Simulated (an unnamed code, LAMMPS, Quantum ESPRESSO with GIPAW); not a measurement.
# Melt-quench, DFT and GIPAW on a model phosphosilicate glass, part 3 of 3

LAMMPS, the unnamed code and Quantum ESPRESSO with GIPAW; PBE.

So far. Step 3 (Field gradients): ELF in the ac plane at fractional y = 0.223, with atoms of P and Si and Na and O within 0.2 Å of it. It is the smooth field of the valence electrons, not physical close to the nuclei.

### 5. GIPAW: job nmr

Level of this step: DFT, PBE, plane-wave PAW (pslibrary 1.0.0 recipes), scalar-relativistic, GIPAW shieldings (Quantum ESPRESSO with GIPAW).

Linear response to a magnetic field of long wavelength gives the induced current, and from it the shielding tensor of every atom at once.

Input file nmr.in:

```
&inputgipaw
  job = 'nmr'
  prefix = 'x'
  tmp_dir = './tmp/'
  restart_mode = 'from_scratch'
  verbosity = 'low'
  q_gipaw = 0.01
  spline_ps = .true.
  conv_threshold = 1.0d-12
  use_nmr_macroscopic_shape = .false.
  pawproj(1) = .true.
  pawproj(2) = .true.
  pawproj(3) = .true.
  pawproj(4) = .true.
/
```

Command:

```sh
$ mpirun -np 4 gipaw.x -in nmr.in > nmr.out
```

Log:

```text
[banner, memory and clock lines left out]
[a note of our patched build left out]

     Parallelizing q-star over 1 images

     IMPORTANT: XC functional enforced from input :
     Exchange-correlation= PBE
                           (   1   4   3   4   0   0   0)
     Any further DFT definition will be discarded
     Please, verify this is what you really want

     Check: negative core charge=   -0.000001
[...]
alpha_pv=    101.5118 eV

     spline_ps is .false., expect some extrapolation errors

     q-space interpolation up to    84.00 Rydberg

     GIPAW job: nmr
     NMR macroscopic correction: no
[...]
Computing the magnetic susceptibility     isolve=0    ethr=  0.1000E-11
     Starting from scratch
     k-point #    1 of     4      pool #  1
[...]
End of magnetic susceptibility calculation

     f-sum rule (1st term):
          -134.8118          0.0125          0.0053
             0.0123       -134.7922          0.0126
             0.0053          0.0129       -134.8093

     f-sum rule (2nd term):
            -4.2434         -0.0057         -0.0038
            -0.0053         -4.2632         -0.0070
            -0.0036         -0.0071         -4.2522

     f-sum rule (should be  -139.0670):
          -139.0552          0.0068          0.0015
             0.0070       -139.0554          0.0055
             0.0017          0.0057       -139.0616

[... susceptibilities left out ...]
     Contributions to the NMR chemical shifts: -------------------------------

     Macroscopic shape contribution in ppm:                    0.00
             0.0000          0.0000          0.0000
             0.0000          0.0000          0.0000
             0.0000          0.0000          0.0000

     Core contribution in ppm:

     Atom  1  P   pos: (  0.839516  0.920889  0.722814)  core sigma:         908.79
     Atom  2  P   pos: (  0.377716  0.267852  0.064005)  core sigma:         908.79
     Atom  3  Si  pos: (  0.098196  0.252340  0.378555)  core sigma:         837.79
     Atom  4  Si  pos: (  0.345817  0.511057  0.633047)  core sigma:         837.79
     Atom  5  Si  pos: (  0.658850  0.482070  0.323007)  core sigma:         837.79
     Atom  6  Si  pos: (  0.165298  0.842632  0.446037)  core sigma:         837.79
     Atom  7  Na  pos: (  0.826755  0.389295  0.755192)  core sigma:         377.27
     Atom  8  Na  pos: (  0.433811  0.882903  0.952747)  core sigma:         377.27
     Atom  9  Na  pos: (  0.954620  0.765493  0.107999)  core sigma:         377.27
     Atom 10  Na  pos: (  0.589634  0.942797  0.378487)  core sigma:         377.27
     Atom 11  O   pos: (  0.887226  0.720476  0.794255)  core sigma:         271.07
     Atom 12  O   pos: (  0.217703  0.763262  0.245642)  core sigma:         271.07
     Atom 13  O   pos: (  0.200078  0.338278  0.182287)  core sigma:         271.07
     Atom 14  O   pos: (  0.477935  1.178959  1.074457)  core sigma:         271.07
     Atom 15  O   pos: (  0.546112  0.463727  0.528589)  core sigma:         271.07
[...]
Atom 25  O   pos: (  0.628958  0.951914  0.689759)  core sigma:         271.07

     Bare contribution in ppm:

     Atom  1  P   pos: (  0.839516  0.920889  0.722814)  bare sigma:         -40.53
[...]
Atom  2  P   pos: (  0.377716  0.267852  0.064005)  bare sigma:         -38.41
[...]
Atom  3  Si  pos: (  0.098196  0.252340  0.378555)  bare sigma:         -26.02
[...]
Atom  4  Si  pos: (  0.345817  0.511057  0.633047)  bare sigma:         -26.06
[...]
Atom  5  Si  pos: (  0.658850  0.482070  0.323007)  bare sigma:         -25.36
[...]
Atom  6  Si  pos: (  0.165298  0.842632  0.446037)  bare sigma:         -26.29
[...]
Atom  7  Na  pos: (  0.826755  0.389295  0.755192)  bare sigma:         128.22
[...]
Atom  1  P   pos: (  0.839516  0.920889  0.722814)  Total sigma:         265.41
[...]
P       1    anisotropy:   -154.75    eta:    0.1418
[...]
Atom  2  P   pos: (  0.377716  0.267852  0.064005)  Total sigma:         313.98
[...]
P       2    anisotropy:    195.96    eta:    0.1022
[...]
Atom  3  Si  pos: (  0.098196  0.252340  0.378555)  Total sigma:         438.51
[...]
Si      3    anisotropy:    -50.18    eta:    0.6534
[...]
Atom  4  Si  pos: (  0.345817  0.511057  0.633047)  Total sigma:         430.18
[...]
Si      4    anisotropy:     49.05    eta:    0.7701
[...]
Atom  5  Si  pos: (  0.658850  0.482070  0.323007)  Total sigma:         427.42
[...]
Si      5    anisotropy:    175.33    eta:    0.2045
[...]
Atom  6  Si  pos: (  0.165298  0.842632  0.446037)  Total sigma:         414.34
[...]
Si      6    anisotropy:    150.49    eta:    0.1485
[...]
Atom  7  Na  pos: (  0.826755  0.389295  0.755192)  Total sigma:         568.58
[...]
Na      7    anisotropy:     43.28    eta:    0.0691
[...]
Atom  8  Na  pos: (  0.433811  0.882903  0.952747)  Total sigma:         557.64
[...]
Na      8    anisotropy:     26.91    eta:    0.2986
[...]
Atom  9  Na  pos: (  0.954620  0.765493  0.107999)  Total sigma:         525.44
[...]
Na      9    anisotropy:     46.00    eta:    0.8046
[...]
Atom 10  Na  pos: (  0.589634  0.942797  0.378487)  Total sigma:         540.14
[...]
Na     10    anisotropy:    -39.97    eta:    0.5348
[...]
Atom 11  O   pos: (  0.887226  0.720476  0.794255)  Total sigma:         158.99
[...]
O      11    anisotropy:     85.21    eta:    0.3902
[...]
Atom 12  O   pos: (  0.217703  0.763262  0.245642)  Total sigma:         197.34
[...]
O      12    anisotropy:     57.99    eta:    0.0517
[...]
Atom 13  O   pos: (  0.200078  0.338278  0.182287)  Total sigma:         151.42
[...]
O      13    anisotropy:     85.71    eta:    0.1662
[...]
Atom 14  O   pos: (  0.477935  1.178959  1.074457)  Total sigma:         151.90
[...]
O      14    anisotropy:     74.16    eta:    0.0691
[...]
Atom 15  O   pos: (  0.546112  0.463727  0.528589)  Total sigma:         199.08
[...]
O      15    anisotropy:     80.52    eta:    0.1818
[...]
Atom 16  O   pos: (  0.869254  0.391621  0.374926)  Total sigma:         212.84
[...]
O      16    anisotropy:     94.63    eta:    0.0658
[...]
Atom 17  O   pos: (  0.390390  0.489133  0.864924)  Total sigma:         173.59
[...]
O      17    anisotropy:    109.61    eta:    0.1602
[...]
Atom 18  O   pos: (  0.662744  0.677969  0.221919)  Total sigma:         206.80
[...]
O      18    anisotropy:     74.21    eta:    0.2908
[...]
Atom 19  O   pos: (  0.280450  0.727968  0.618444)  Total sigma:         187.58
[...]
O      19    anisotropy:     56.97    eta:    0.5325
[...]
Atom 20  O   pos: (  0.183925  0.360979  0.564168)  Total sigma:         205.31
[...]
O      20    anisotropy:     76.46    eta:    0.0639
[...]
Atom 21  O   pos: (  0.559414  0.311814  0.184360)  Total sigma:         155.51
[...]
O      21    anisotropy:    100.64    eta:    0.0846
[...]
Atom 22  O   pos: (  0.932181  0.935397  0.504675)  Total sigma:         144.76
[...]
O      22    anisotropy:    102.23    eta:    0.0235
[...]
Atom 23  O   pos: (  0.935178  1.077902  0.839687)  Total sigma:         164.63
[...]
O      23    anisotropy:     81.06    eta:    0.2056
[...]
Atom 24  O   pos: (  0.243535  1.062891  0.478421)  Total sigma:         199.98
[...]
O      24    anisotropy:     71.94    eta:    0.2185
[...]
Atom 25  O   pos: (  0.628958  0.951914  0.689759)  Total sigma:         155.06
[...]
O      25    anisotropy:     88.75    eta:    0.3257
[...]
```

This build of gipaw.x prints that it isn't audited and that its numbers are no references by themselves.

The f-sum rule, a check on cutoff and mesh, is missed by at most 0.012 electrons on its diagonal, or 4.7e-4 an atom.

### 6. Sites, surroundings and shifts

A spectrum shows classes of sites and no single atoms, so each atom is labelled by its neighbours.

To turn shieldings into shifts, lines fitted to measured solids are used. 29Si: δ = (307.6 − σ) / 1.246, zero at TMS, fitted to 11 measured sites in Al2Si2O5(OH)4, Al2SiO5, BaSiO3, Li2Si2O5, LiAlSi2O6, Mg3Si4O10(OH)2, Na2Si2O5, SiO2 and SrLi2SiO4 and others, with a scatter of 1.4 ppm (standard error over the points kept); 31P: δ = (280.8 − σ) / 1.327, zero at 85 % H3PO4, fitted to 6 measured sites in AlPO4, BPO4, CaHPO4·2H2O, GaPO4, Li3PO4 and NH4H2PO4, with a scatter of 0.93 ppm (standard error over the points kept); 17O: δ = (263.5 − σ) / 1.182, zero at liquid water, fitted to 7 measured sites in Al2O3, Li2SO4·H2O, MgO, Na2Si2O5 and SiO2, with a scatter of 5.0 ppm (standard error over the points kept). Those crystals were relaxed in atoms and cell by the unnamed code on the PAW set used for this model (soft_1). The σ that goes into the lines is σ_iso plus the shape term of a spherical sample, 7.2 ppm here. The silicon line rests on four-coordinate oxides alone. Of the shifts, some of 29Si (fitted from -108.5 to -68 ppm) and some of 31P (fitted from -29.55 to 10.8 ppm) lie beyond the fitted range, where the error can exceed the scatter.

The shieldings hold no macroscopic shape term. Neighbours count within bond cut-offs, each next neighbour once, also across a shared edge; Qn counts bridges to any network cation, and angles are those at anions between two network cations; modifiers count anions within a fixed reach (Li 2.6, Na and Ca 3.0, Sr 3.2, Ba 3.4, K 3.45 Å to O), and bonds to H stay out of an anion's mean; (×n) marks like atoms. Qn is a tetrahedron with n bridging anions; a number in brackets is a coordination number. C_Q is for 23Na and 17O.

```tsv
atom	surroundings	further	mean bond (Å)	bridge angle (°)	σ_iso (ppm)	span (ppm)	δ_iso (ppm)	C_Q (MHz)	η_Q
P1	Q1	next 1 Si	1.572	125	265.4	162.1	6.2	-	-
P2	Q3	next 3 Si	1.554	140	314.0	202.6	-30.4	-	-
Si3	Q4	next 1 P, 3 Si	1.633	146	438.5	61.1	-110.8	-	-
Si4	Q4	next 1 P, 3 Si	1.639	140	430.2	61.6	-104.1	-	-
Si5	Q3	next 1 P, 2 Si	1.648	150	427.4	187.3	-101.9	-	-
Si6	Q3	next 1 P, 2 Si	1.643	134	414.3	157.9	-91.4	-	-
Na7	Na[5]	-	2.596	-	568.6	44.3	-	-5.63	0.19
Na8	Na[6]	-	2.555	-	557.6	29.6	-	-3.87	0.40
Na9	Na[5]	-	2.429	-	525.4	58.3	-	-5.36	0.84
Na10	Na[6]	-	2.518	-	540.1	47.1	-	-4.89	0.93
O11	non-bridging P-O	near 2 Na	1.543	-	159.0	96.3	82.4	-5.94	0.14
O12	non-bridging Si-O	near 2 Na	1.570	-	197.3	59.0	49.9	-2.92	0.10
O13	bridging P-O-Si	near 1 Na	1.635	131	151.4	90.5	88.8	-7.60	0.36
O14	non-bridging P-O	near 2 Na	1.477	-	151.9	75.9	88.4	-5.03	0.14
O15	bridging Si-O-Si	near 1 Na	1.649	143	199.1	85.4	48.5	-6.10	0.39
O16	bridging Si-O-Si	near 1 Na	1.640	164	212.8	96.7	36.8	-6.73	0.13
O17	bridging P-O-Si	near 1 Na	1.626	145	173.6	115.5	70.0	-8.02	0.21
O18	non-bridging Si-O	near 3 Na	1.560	-	206.8	81.4	41.9	-3.15	0.05
O19	bridging Si-O-Si	near 1 Na	1.641	130	187.6	67.1	58.2	-5.47	0.46
O20	bridging Si-O-Si	near 1 Na	1.637	143	205.3	78.1	43.2	-6.33	0.39
O21	bridging P-O-Si	near 1 Na	1.639	142	155.5	103.5	85.3	-7.72	0.17
O22	bridging P-O-Si	near 1 Na	1.668	125	144.8	103.0	94.4	-6.48	0.59
O23	non-bridging P-O	near 2 Na	1.542	-	164.6	86.6	77.6	-5.65	0.19
O24	bridging Si-O-Si	near 1 Na	1.634	146	200.0	77.2	47.7	-5.94	0.29
O25	non-bridging P-O	near 2 Na	1.524	-	155.1	98.4	85.7	-5.19	0.32
```

Gathered by surroundings (P_Q = |C_Q| (1 + η²/3)^½):

```tsv
nucleus	surroundings	atoms	scale	mean (ppm)	range (ppm)	mean P_Q (MHz)
29Si	Q3	2	δ_iso	-96.7	-101.9 to -91.4	-
29Si	Q4	2	δ_iso	-107.5	-110.8 to -104.1	-
31P	Q1	1	δ_iso	6.2	-	-
31P	Q3	1	δ_iso	-30.4	-	-
23Na	Na[5]	2	σ_iso	547.0	525.4 to 568.6	5.81
23Na	Na[6]	2	σ_iso	548.9	540.1 to 557.6	4.76
17O	bridging P-O-Si	4	δ_iso	84.6	70.0 to 94.4	7.61
17O	non-bridging P-O	4	δ_iso	83.5	77.6 to 88.4	5.49
17O	bridging Si-O-Si	5	δ_iso	46.9	36.8 to 58.2	6.24
17O	non-bridging Si-O	2	δ_iso	45.9	41.9 to 49.9	3.04
```

Simulated spectrum: 29Si MAS at 30 kHz, 9.4 T (79.6 MHz), lines broadened by 4 ppm; rigid lattice, with dipolar and J couplings left out.

δ (ppm), intensity and a bar:
```
    -74.6       0.00 
    -76.2       0.00 
    -77.7       0.00 
    -79.2       0.00 
    -80.7       0.00 
    -82.2       0.01 
    -83.7       0.01 
    -85.3       0.02 
    -86.8       0.04 #
    -88.3       0.13 ####
    -89.8       0.40 ############
    -91.3       0.63 ###################
    -91.4       0.63 ###################
    -92.8       0.44 #############
    -94.3       0.17 #####
    -95.9       0.06 ##
    -97.4       0.07 ##
    -98.9       0.18 #####
   -100.4       0.50 ###############
   -101.9       0.90 ###########################
   -103.1       1.00 ##############################
   -103.4       0.99 ##############################
   -105.0       0.70 #####################
   -106.5       0.32 ##########
   -108.0       0.25 #######
   -109.5       0.49 ###############
   -110.8       0.64 ###################
   -111.0       0.63 ###################
   -112.5       0.38 ###########
   -114.1       0.12 ####
   -115.6       0.04 #
   -117.1       0.02 #
   -118.6       0.01 
   -120.1       0.01 
   -121.6       0.01 
   -123.2       0.01 
   -124.7       0.00 
   -126.2       0.00 
   -127.6       0.00
```

Well-separated maxima, weaker and overlapping ones left out (ppm: height): -91.4: 0.63, -103.1: 1.00, -110.8: 0.64.

Simulated spectrum: 31P MAS at 25 kHz, 18.8 T (324.3 MHz), lines broadened by 2 ppm; rigid lattice, with dipolar and J couplings left out.

δ (ppm), intensity and a bar:
```
      182       0.00 
      171       0.00 
      160       0.01 
      149       0.00 
      138       0.00 
      127       0.00 
      115       0.00 
      104       0.00 
       93       0.00 
       84       0.06 ##
       82       0.02 #
       71       0.00 
       60       0.00 
       48       0.02 #
       46       0.13 ####
       37       0.00 
       26       0.00 
       15       0.00 
        6       1.00 ##############################
        4       0.17 #####
       -7       0.00 
      -18       0.00 
      -29       0.35 ##########
      -31       0.91 ###########################
      -40       0.00 
      -51       0.00 
      -62       0.00 
      -71       0.08 ##
      -73       0.01 
      -85       0.00 
      -96       0.00 
     -107       0.06 ##
     -108       0.09 ###
     -118       0.00 
     -129       0.00 
     -140       0.00 
     -151       0.00 
     -162       0.00 
     -173       0.00 
     -184       0.03 #
     -195       0.00 
     -206       0.00
```

Well-separated maxima, weaker and overlapping ones left out (ppm: height): 84: 0.06, 46: 0.13, 6: 1.00, -31: 0.91, -71: 0.08, -108: 0.09. Spinning sidebands lie 77 ppm apart.

### 7. Summary of results

```
non-bridging anions per network cation : 1.00
29Si in Q3                             : 2 atoms, mean δ_iso -96.7 ppm
29Si in Q4                             : 2 atoms, mean δ_iso -107.5 ppm
31P in Q1                              : 1 atom, mean δ_iso 6.2 ppm
31P in Q3                              : 1 atom, mean δ_iso -30.4 ppm
23Na, Na with 5 neighbours             : 2 atoms, mean σ_iso 547.0 ppm, mean P_Q 5.81 MHz
23Na, Na with 6 neighbours             : 2 atoms, mean σ_iso 548.9 ppm, mean P_Q 4.76 MHz
17O, bridging P-O-Si                   : 4 atoms, mean δ_iso 84.6 ppm, mean P_Q 7.61 MHz
17O, non-bridging P-O                  : 4 atoms, mean δ_iso 83.5 ppm, mean P_Q 5.49 MHz
17O, bridging Si-O-Si                  : 5 atoms, mean δ_iso 46.9 ppm, mean P_Q 6.24 MHz
17O, non-bridging Si-O                 : 2 atoms, mean δ_iso 45.9 ppm, mean P_Q 3.04 MHz
```

In words: The 25 atoms fall into 10 classes of surroundings; 29Si covers δ_iso -110.8 to -91.4 ppm over Q3 and Q4. The mean 29Si shift falls with the number of bridging anions, by 11 ppm per bridge from Q3 to Q4, the order on which Qn assignments rest, though with so few atoms angles weigh in as well. The mean 31P shift falls with the number of bridging anions, by 18 ppm per bridge from Q1 to Q3, the order on which Qn assignments rest, though with so few atoms angles weigh in as well. Non-bridging oxygens have smaller couplings than bridging ones (mean P_Q 4.7 against 6.8 MHz), as their bonds to the modifiers are more ionic. Over the 5 sites of class bridging Si-O-Si, δ_iso falls with the mean bridging angle, by 0.60 ppm for each degree (correlation -0.93; few points, so a rough guide). The cell grew by 4.3 % in volume. The shares of structural units belong to this one small cell, cooled at 20 K/ps, and are not those of a real glass; strain and the lack of motion tend to raise C_Q of tetrahedral and modifier sites. In tests on four oxide crystals this set-up gave field gradients 4 to 9 % above those of a second PAW code at oxygen, and 6 % below at Al in corundum. The k mesh (2×2×2, shifted) is coarse and was not converged for this cell.

[Banner, clock, file and message-heading lines were taken out of the pw.x and gipaw.x logs.]

[Logs are printed without paths, hosts, clocks, repeated set-up lines and the standing remarks that a program may print on its own settings, such as how far it seeks lower states.]

[Hosts, paths, dates, database ids (printed as entryN), source tags and the programs' standing remarks are cut or masked in the printed files.]

[Where a shifted k mesh is named, it is that of the shielding runs; field gradients and relaxations by the unnamed code can have run on the unshifted mesh.]

[This study's Quantum ESPRESSO runs used a patched development version (8.0dev).]
